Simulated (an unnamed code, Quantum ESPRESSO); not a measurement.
# Ni(100), 5 layers, one monolayer of C on top sites: vacuum level and surface dipole, part 5 of 12

Aim: the work function of each face of Ni(100), 5 layers, one monolayer of C on top sites, and how it moves with functional, pseudopotentials and boundary condition.

Quantum ESPRESSO 7.5; plane-wave DFT, PBE, GBRV ultrasoft pseudopotentials; geometry and cross-check by the unnamed code with PAW datasets.

So far. Step 7 (Projected density of states): The atomic orbitals miss 0.2 % of the occupied states; for empty states the projections can miss much more. Step 8 (Self-consistent run, with startingpot = atomic): From atomic densities this run did not converge under open boundaries; a start from the density of a periodic run is one way round.

## Step 10: Ground state: open boundaries by the effective screening medium

The run with open boundaries is repeated, now from the density of the periodic run.

Open boundaries by another road: assume_isolated = 'esm' with bc1, the slab centred on z = 0.

esm.in reads:

```
&control
  prefix = 'esm'
  outdir = './out'
  pseudo_dir = './pseudo'
  calculation = 'scf'
  tprnfor = .true.
/
&system
  ibrav = 0
  nat = 6
  ntyp = 2
  ecutwfc = 40
  ecutrho = 200
  occupations = 'smearing'
  smearing = 'mv'
  degauss = 0.02
  assume_isolated = 'esm'
  esm_bc = 'bc1'
  nspin = 2
  starting_magnetization(1) = 0.12
/
&electrons
  conv_thr = 1e-07
  mixing_beta = 0.4
  electron_maxstep = 120
  mixing_mode = 'local-TF'
  startingpot = 'file'
/
ATOMIC_SPECIES
  Ni  58.6934  ni_pbe_v1.4.uspp.F.UPF
  C   12.0110  c_pbe_v1.2.uspp.F.UPF
CELL_PARAMETERS angstrom
  2.48901586980000 0.00000000000000 0.00000000000000
  0.00000000000000 2.48901586980000 0.00000000000000
  0.00000000000000 0.00000000000000 26.04000000000000
ATOMIC_POSITIONS crystal
  Ni  0.000000000000 0.000000000000 -0.168558319898
  Ni  0.500000000000 0.500000000000 -0.100969994298
  Ni  0.000000000000 0.000000000000 -0.033381668598
  Ni  0.500000000000 0.500000000000 0.033440695370
  Ni  -0.000000000000 0.000000000000 0.104249706540
  C   0.000000000000 0.000000000000 0.168558319898
K_POINTS automatic
  12 12 1 0 0 0
```

Command:

```console
> cp -r out/esm.pre.save out/esm.save
> OMP_NUM_THREADS=1 mpirun -n 4 pw.x -nk 4 -in esm.in > esm.out
```

The log of the run:

```text
[banner, memory and clock lines left out]
Program PWSCF v.7.5 starts
[citation notice left out]

[...]
Message from routine setup:
[...]
bravais-lattice index     =            0
     lattice parameter (alat)  =       4.7036  a.u.
     unit-cell volume          =    1088.6616 (a.u.)^3
     number of atoms/cell      =            6
     number of atomic types    =            2
     number of electrons       =        94.00
     number of Kohn-Sham states=           56
     kinetic-energy cutoff     =      40.0000  Ry
     charge density cutoff     =     200.0000  Ry
     scf convergence threshold =      1.0E-07
     mixing beta               =       0.4000
     number of iterations used =            8  local-TF  mixing
     Exchange-correlation= SLA  PW   PBE  PBE
                           (   1   4   3   4   0   0   0)

     Effective Screening Medium Method
     Boundary Conditions: Vacuum-Slab-Vacuum
     total charge in unit cell        =   0.0000
     grid points for fit at edges     =        4

[...]
PseudoPot. # 1 for Ni read from file:
     ./pseudo/ni_pbe_v1.4.uspp.F.UPF
     Pseudo is Ultrasoft + core correction, Zval = 18.0
     Generated by new atomic code, or converted to UPF format
     Using radial grid of  865 points,  6 beta functions with:
                l(1) =   0
                l(2) =   0
                l(3) =   1
                l(4) =   1
                l(5) =   2
                l(6) =   2
     Q(r) pseudized with 10 coefficients,  rinner =    0.980   0.980   0.980
                                                       0.980   0.980

     PseudoPot. # 2 for C  read from file:
     ./pseudo/c_pbe_v1.2.uspp.F.UPF
     Pseudo is Ultrasoft + core correction, Zval =  4.0
     Generated by new atomic code, or converted to UPF format
     Using radial grid of  721 points,  4 beta functions with:
                l(1) =   0
                l(2) =   0
                l(3) =   1
                l(4) =   1
     Q(r) pseudized with  8 coefficients,  rinner =    1.100   1.100   1.100

     atomic species   valence    mass     pseudopotential
     Ni               18.00    58.69340     Ni( 1.00)
     C                 4.00    12.01100     C ( 1.00)

     Starting magnetic structure
     atomic species   magnetization
     Ni              0.120
     C               0.000

      8 Sym. Ops. (no inversion) found

[...]
number of k points=    28  Marzari-Vanderbilt smearing, width (Ry)=  0.0200
[...]
Dense  grid:    52065 G-vectors     FFT dimensions: (  24,  24, 225)

     Smooth grid:    37235 G-vectors     FFT dimensions: (  20,  20, 200)

     Check: negative core charge=   -0.000013
     Generating pointlists ...
     new r_m :   0.2775 (alat units)  1.3054 (a.u.) for type    1
     new r_m :   0.2775 (alat units)  1.3054 (a.u.) for type    2

     The initial density is read from file :
     ./out/esm.save/charge-density

     negative rho (up, down):  3.559E-04 4.177E-04
     Starting wfcs are   69 randomized atomic wfcs

     Self-consistent Calculation

     iteration #  1     ecut=    40.00 Ry     beta= 0.40
     Davidson diagonalization with overlap
     c_bands:  3 eigenvalues not converged
     c_bands:  4 eigenvalues not converged
     c_bands:  5 eigenvalues not converged
     c_bands:  5 eigenvalues not converged
     c_bands:  4 eigenvalues not converged
     c_bands:  2 eigenvalues not converged
     c_bands:  2 eigenvalues not converged
     c_bands:  4 eigenvalues not converged
     c_bands:  2 eigenvalues not converged
     c_bands:  2 eigenvalues not converged
     c_bands:  5 eigenvalues not converged
     c_bands:  3 eigenvalues not converged
     c_bands:  2 eigenvalues not converged
     c_bands:  5 eigenvalues not converged
     ethr =  1.00E-05,  avg # of iterations = 25.4

     negative rho (up, down):  5.946E-04 6.002E-04

     total energy              =   -1727.42091824 Ry
     estimated scf accuracy    <       3.63843964 Ry

     total magnetization       =     2.36 Bohr mag/cell
     absolute magnetization    =     2.87 Bohr mag/cell

     iteration #  2     ecut=    40.00 Ry     beta= 0.40
[...]
negative rho (up, down):  6.825E-04 7.373E-04

[...]
total energy              =   -1727.39759573 Ry
     estimated scf accuracy    <       6.48027016 Ry

     total magnetization       =     2.69 Bohr mag/cell
     absolute magnetization    =     3.14 Bohr mag/cell

     iteration #  3     ecut=    40.00 Ry     beta= 0.40
[...]
negative rho (up, down):  8.611E-04 8.238E-04

[...]
total energy              =   -1727.49220811 Ry
     estimated scf accuracy    <       1.24615456 Ry

     total magnetization       =     2.70 Bohr mag/cell
     absolute magnetization    =     3.17 Bohr mag/cell

     iteration #  4     ecut=    40.00 Ry     beta= 0.40
[...]
negative rho (up, down):  1.178E-03 1.114E-03

[...]
total energy              =   -1727.49408249 Ry
     estimated scf accuracy    <       0.69342360 Ry

     total magnetization       =     2.68 Bohr mag/cell
     absolute magnetization    =     3.14 Bohr mag/cell

     iteration #  5     ecut=    40.00 Ry     beta= 0.40
[...]
negative rho (up, down):  1.360E-03 1.292E-03

[...]
total energy              =   -1727.49537535 Ry
     estimated scf accuracy    <       0.09267283 Ry

     total magnetization       =     2.73 Bohr mag/cell
     absolute magnetization    =     3.18 Bohr mag/cell

     iteration #  6     ecut=    40.00 Ry     beta= 0.40
[...]
c_bands:  2 eigenvalues not converged
     c_bands:  2 eigenvalues not converged
     c_bands:  2 eigenvalues not converged
     c_bands:  2 eigenvalues not converged
     c_bands:  1 eigenvalues not converged
     c_bands:  2 eigenvalues not converged
[...]
negative rho (up, down):  1.277E-03 1.226E-03

[...]
total energy              =   -1727.49631680 Ry
     estimated scf accuracy    <       0.00275467 Ry

     total magnetization       =     2.81 Bohr mag/cell
     absolute magnetization    =     3.25 Bohr mag/cell

[...]
iteration # 26     ecut=    40.00 Ry     beta= 0.40
[...]
negative rho (up, down):  3.654E-04 4.270E-04

[...]
total energy              =   -1727.49681258 Ry
     estimated scf accuracy    <       0.00000023 Ry

     total magnetization       =     2.82 Bohr mag/cell
     absolute magnetization    =     3.27 Bohr mag/cell

     iteration # 27     ecut=    40.00 Ry     beta= 0.40
[...]
negative rho (up, down):  3.644E-04 4.259E-04

[...]
total energy              =   -1727.49681281 Ry
     estimated scf accuracy    <       0.00000037 Ry

     total magnetization       =     2.82 Bohr mag/cell
     absolute magnetization    =     3.27 Bohr mag/cell

     iteration # 28     ecut=    40.00 Ry     beta= 0.40
[...]
negative rho (up, down):  3.630E-04 4.244E-04

[...]
total energy              =   -1727.49681047 Ry
     estimated scf accuracy    <       0.00000014 Ry

     total magnetization       =     2.82 Bohr mag/cell
     absolute magnetization    =     3.27 Bohr mag/cell

     iteration # 29     ecut=    40.00 Ry     beta= 0.40
[...]
negative rho (up, down):  3.534E-04 4.148E-04

     Magnetic moment per site  (integrated on atomic sphere of radius R)
     atom   1 (R=0.278)  charge= 14.5238  magn=  0.7511
     atom   2 (R=0.278)  charge= 14.5036  magn=  0.7092
     atom   3 (R=0.278)  charge= 14.5047  magn=  0.6790
     atom   4 (R=0.278)  charge= 14.5148  magn=  0.6013
     atom   5 (R=0.278)  charge= 14.5191  magn=  0.0759
     atom   6 (R=0.278)  charge=  1.9717  magn=  0.0104

[...]
End of self-consistent calculation

 ------ SPIN UP ------------

          k = 0.0000 0.0000 0.0000 (  4687 PWs)   bands (ev):

  -109.6266-109.5372-109.5018-109.2539-109.1636 -70.6328 -69.9742 -69.8689
   -69.8516 -69.8516 -69.8070 -69.8070 -69.6555 -69.6555 -69.5912 -69.5911
   -69.5911 -69.5539 -69.5539 -69.4158 -17.8691 -14.3486 -13.0433 -11.4329
   -10.5089 -10.3240  -9.8024  -9.3690  -9.2138  -8.9445  -8.5237  -8.2522
    -8.1544  -8.1544  -7.9439  -7.9439  -7.4322  -7.3795  -7.3795  -7.2657
    -7.0576  -6.9989  -6.7569  -6.7129  -6.7129  -6.5848  -6.4243  -6.3382
    -6.3382  -6.3175  -5.9169  -4.2176  -1.8335  -1.8335  -1.0956  -0.0622

          k = 0.0000 0.0833 0.0000 (  4689 PWs)   bands (ev):

  -109.6259-109.5362-109.5013-109.2532-109.1629 -70.6321 -69.9726 -69.8773
   -69.8513 -69.8504 -69.8149 -69.8068 -69.6637 -69.6546 -69.5992 -69.5908
   -69.5890 -69.5612 -69.5533 -69.4152 -17.7533 -14.1722 -12.8817 -11.2915
   -10.4172 -10.2151  -9.7462  -9.3280  -9.1558  -8.9088  -8.5088  -8.2778
    -8.1766  -8.1298  -7.9893  -7.9400  -7.7002  -7.4315  -7.3627  -7.1363
    -7.0091  -7.0088  -6.8966  -6.8605  -6.7126  -6.5817  -6.5421  -6.4890
    -6.3930  -6.2878  -5.4831  -3.7824  -2.2994  -1.7842  -0.9232   0.1057

[...]
the Fermi energy is    -5.7030 ev

!    total energy              =   -1727.49684495 Ry
     estimated scf accuracy    <       0.00000004 Ry
     smearing contrib. (-TS)   =       0.00052897 Ry
     internal energy E=F+TS    =   -1727.49737392 Ry

     The total energy is F=E-TS. E is the sum of the following terms:
     one-electron contribution =   28390.14132899 Ry
     hartree contribution      =  -14214.77833451 Ry
     xc contribution           =    -180.92238569 Ry
     ewald contribution        =  -15721.93798271 Ry

     total magnetization       =     2.82 Bohr mag/cell
     absolute magnetization    =     3.27 Bohr mag/cell

     convergence has been achieved in  29 iterations

     negative rho (up, down):  3.534E-04 4.148E-04

     Forces acting on atoms (cartesian axes, Ry/au):

     atom    1 type  1   force =     0.00000000    0.00000000    0.01359254
     atom    2 type  1   force =     0.00000000    0.00000000   -0.01579363
     atom    3 type  1   force =     0.00000000    0.00000000    0.00220326
     atom    4 type  1   force =     0.00000000    0.00000000   -0.00253668
     atom    5 type  1   force =     0.00000000    0.00000000   -0.00044191
     atom    6 type  2   force =     0.00000000    0.00000000    0.00101522

     Total force =     0.021136     Total SCF correction =     0.002676
     SCF correction compared to forces is large: reduce conv_thr to get better values

[...]
```

Numbers from this step:

```
free energy                                                    : -23503.7919 eV
Fermi energy                                                   : -5.703 eV
total moment                                                   : 2.82 μB
site moments                                                   : 0.7511, 0.7092, 0.679, 0.6013, 0.0759, 0.0104 μB
vacuum line at the lower end of the cell, over the Fermi level : 4.880 eV
vacuum line at the upper end of the cell, over the Fermi level : 6.526 eV
```

The potential energy, planar mean oscillates, so the rows of the table below give means over windows of 1.74 Å about each position, cut where the curve ends. Its maxima inside the range that stand out by 2 % of the span (Å: eV): -3.5: -2.12, -1.7: -2.22, 0.0: -2.34, 1.7: -1.73, 3.7: -0.344. Its minima: -4.4: -21.4, -2.7: -21.4, -0.9: -21.2, 0.9: -21.2, 2.7: -21.4, 4.4: -10.7.

Electrostatic potential energy of an electron; zero at the Fermi level. The potential energy, planar mean by z; means over each step:

```csv
z (Å),"potential energy, planar mean (eV)"
-12.09,4.88
-10.35,4.88
-8.61,4.88
-6.87,4.73
-5.13,-5.45
-3.39,-10.8
-1.65,-10.9
0.09,-11.1
1.83,-9.88
3.57,-8.04
5.31,1.98
7.05,6.50
8.79,6.53
10.53,6.53
12.27,6.53
```

The vacuum levels are read from the outermost 0.7 Å of the cell on either side.

The run needed 29 iterations to bring the estimated error under 1e-07 Ry; the largest force on any atom, held or free, is 0.41 eV/Å. The cell keeps a moment of 2.8 μB.

The upper level is 6.526 eV against 6.523 eV from the periodic run.

## Step 11: Ground state, with startingpot = atomic

Level of this step: plane-wave DFT, revPBE, GBRV ultrasoft pseudopotentials made under PBE (Quantum ESPRESSO 7.5). input_dft overrides the functional of the files.

gbrv-revpbe.try.in is the input of step 10 with these lines changed:

```diff
@@ -1,3 +1,3 @@
 &control
-  prefix = 'esm'
+  prefix = 'gbrv-revpbe'
   outdir = './out'
@@ -13,2 +13,3 @@
   ecutrho = 200
+  input_dft = 'revpbe'
   occupations = 'smearing'
@@ -26,3 +27,2 @@
   mixing_mode = 'local-TF'
-  startingpot = 'file'
 /
```

Command:

```console
> OMP_NUM_THREADS=1 mpirun -n 4 pw.x -nk 4 -in gbrv-revpbe.try.in > gbrv-revpbe.try.out
```

The log of the run:

```text
[banner, memory and clock lines left out]
Program PWSCF v.7.5 starts

          URL

     IMPORTANT: XC functional enforced from input :
     Exchange-correlation= REVPBE
                           (   1   4   4   4   0   0   0)
     Any further DFT definition will be discarded
     Please, verify this is what you really want

     Message from routine setup:
     using ibrav=0 with symmetry is DISCOURAGED, use correct ibrav instead

     G-vector sticks info

     bravais-lattice index     =            0
     lattice parameter (alat)  =       4.7036  a.u.
     unit-cell volume          =    1088.6616 (a.u.)^3
     number of atoms/cell      =            6
     number of atomic types    =            2
     number of electrons       =        94.00
     number of Kohn-Sham states=           56
     kinetic-energy cutoff     =      40.0000  Ry
     charge density cutoff     =     200.0000  Ry
     scf convergence threshold =      1.0E-07
     mixing beta               =       0.4000
     number of iterations used =            8  local-TF  mixing
     Exchange-correlation= REVPBE
                           (   1   4   4   4   0   0   0)

     Effective Screening Medium Method
     Boundary Conditions: Vacuum-Slab-Vacuum
     total charge in unit cell        =   0.0000
     grid points for fit at edges     =        4

     celldm(1)=   4.703558  celldm(2)=   0.000000  celldm(3)=   0.000000
     celldm(4)=   0.000000  celldm(5)=   0.000000  celldm(6)=   0.000000

     crystal axes: (cart. coord. in units of alat)
               a(1) = (   1.000000   0.000000   0.000000 )
               a(2) = (   0.000000   1.000000   0.000000 )
               a(3) = (   0.000000   0.000000  10.461966 )

     reciprocal axes: (cart. coord. in units 2 pi/alat)
               b(1) = (  1.000000  0.000000  0.000000 )
               b(2) = (  0.000000  1.000000  0.000000 )
               b(3) = (  0.000000  0.000000  0.095584 )

     PseudoPot. # 1 for Ni read from file:
     ./pseudo/ni_pbe_v1.4.uspp.F.UPF
     Pseudo is Ultrasoft + core correction, Zval = 18.0
     Generated by new atomic code, or converted to UPF format
     Using radial grid of  865 points,  6 beta functions with:
                l(1) =   0
                l(2) =   0
                l(3) =   1
                l(4) =   1
                l(5) =   2
                l(6) =   2
     Q(r) pseudized with 10 coefficients,  rinner =    0.980   0.980   0.980
                                                       0.980   0.980

     PseudoPot. # 2 for C  read from file:
     ./pseudo/c_pbe_v1.2.uspp.F.UPF
     Pseudo is Ultrasoft + core correction, Zval =  4.0
     Generated by new atomic code, or converted to UPF format
     Using radial grid of  721 points,  4 beta functions with:
                l(1) =   0
                l(2) =   0
[...]
c_bands:  3 eigenvalues not converged
     c_bands:  1 eigenvalues not converged
     c_bands:  3 eigenvalues not converged
     ethr =  1.00E-02,  avg # of iterations = 89.1

     negative rho (up, down):  2.175E+01 2.268E+01

     total energy              =  -12885.68997295 Ry
     estimated scf accuracy    <   45003.96811602 Ry

     total magnetization       =     0.29 Bohr mag/cell
     absolute magnetization    =     0.49 Bohr mag/cell

     iteration #  9     ecut=    40.00 Ry     beta= 0.40
     Davidson diagonalization with overlap
     c_bands:  1 eigenvalues not converged
     c_bands:  2 eigenvalues not converged
     ethr =  1.00E-02,  avg # of iterations =  6.7

     negative rho (up, down):  1.615E+01 1.704E+01

     total energy              =   -8827.81102458 Ry
     estimated scf accuracy    <   45316.24093810 Ry

     total magnetization       =     0.24 Bohr mag/cell
     absolute magnetization    =     0.57 Bohr mag/cell

     iteration # 10     ecut=    40.00 Ry     beta= 0.40
     Davidson diagonalization with overlap
     c_bands:  2 eigenvalues not converged
     c_bands:  1 eigenvalues not converged
     ethr =  1.00E-02,  avg # of iterations =  9.5

     negative rho (up, down):  8.291E+01 8.343E+01

     total energy              =  -61321.73730969 Ry
     estimated scf accuracy    <   44275.41884608 Ry

     total magnetization       =     0.61 Bohr mag/cell
     absolute magnetization    =     0.73 Bohr mag/cell

     iteration # 11     ecut=    40.00 Ry     beta= 0.40
     Davidson diagonalization with overlap
     c_bands:  2 eigenvalues not converged
     c_bands:  2 eigenvalues not converged
     c_bands:  5 eigenvalues not converged
     c_bands:  5 eigenvalues not converged
     c_bands:  5 eigenvalues not converged
     c_bands:  5 eigenvalues not converged
     c_bands:  2 eigenvalues not converged
     c_bands:  2 eigenvalues not converged
     ethr =  1.00E-02,  avg # of iterations = 56.4

     negative rho (up, down):  7.920E+01 8.015E+01

     total energy              =  -47212.85937843 Ry
     estimated scf accuracy    <   44846.38019471 Ry

     total magnetization       =    -0.05 Bohr mag/cell
     absolute magnetization    =     0.61 Bohr mag/cell

     iteration # 12     ecut=    40.00 Ry     beta= 0.40
     Davidson diagonalization with overlap
     c_bands:  1 eigenvalues not converged
     c_bands:  3 eigenvalues not converged
     c_bands:  4 eigenvalues not converged
     c_bands:  1 eigenvalues not converged
     c_bands:  3 eigenvalues not converged
     c_bands:  1 eigenvalues not converged
     c_bands:  5 eigenvalues not converged
     c_bands:  4 eigenvalues not converged
     c_bands:  4 eigenvalues not converged
     c_bands:  3 eigenvalues not converged
     c_bands:  1 eigenvalues not converged
     c_bands:  5 eigenvalues not converged
     ethr =  1.00E-02,  avg # of iterations = 59.7

     negative rho (up, down):  1.137E+02 1.144E+02

     total energy              =  -26917.57985918 Ry
     estimated scf accuracy    <   31601.87590016 Ry

     total magnetization       =     0.41 Bohr mag/cell
     absolute magnetization    =     0.79 Bohr mag/cell

     iteration # 13     ecut=    40.00 Ry     beta= 0.40
     Davidson diagonalization with overlap
[MPI's abort notice left out]

"abort". This may have caused other processes in the application to be
terminated by signals sent by prterun (as reported here).
```

This try failed: “exit 1”.

The message is a late symptom: the SCF loop had diverged, with an estimated accuracy of 3.16e+04 Ry in its last cycle.

[end of part 5 of 12]

[Logs are printed without paths, hosts, clocks, repeated set-up lines and the standing remarks that a program may print on its own settings, such as how far it seeks lower states.]

[Hosts, paths, dates, database ids (printed as entryN), source tags and the programs' standing remarks are cut or masked in the printed files.]

[Maps of the electrostatic potential energy from the unnamed code leave out the sawtooth potential of an applied field or a dipole correction, so their vacuum need not be flat; planar profiles and work functions include it.]
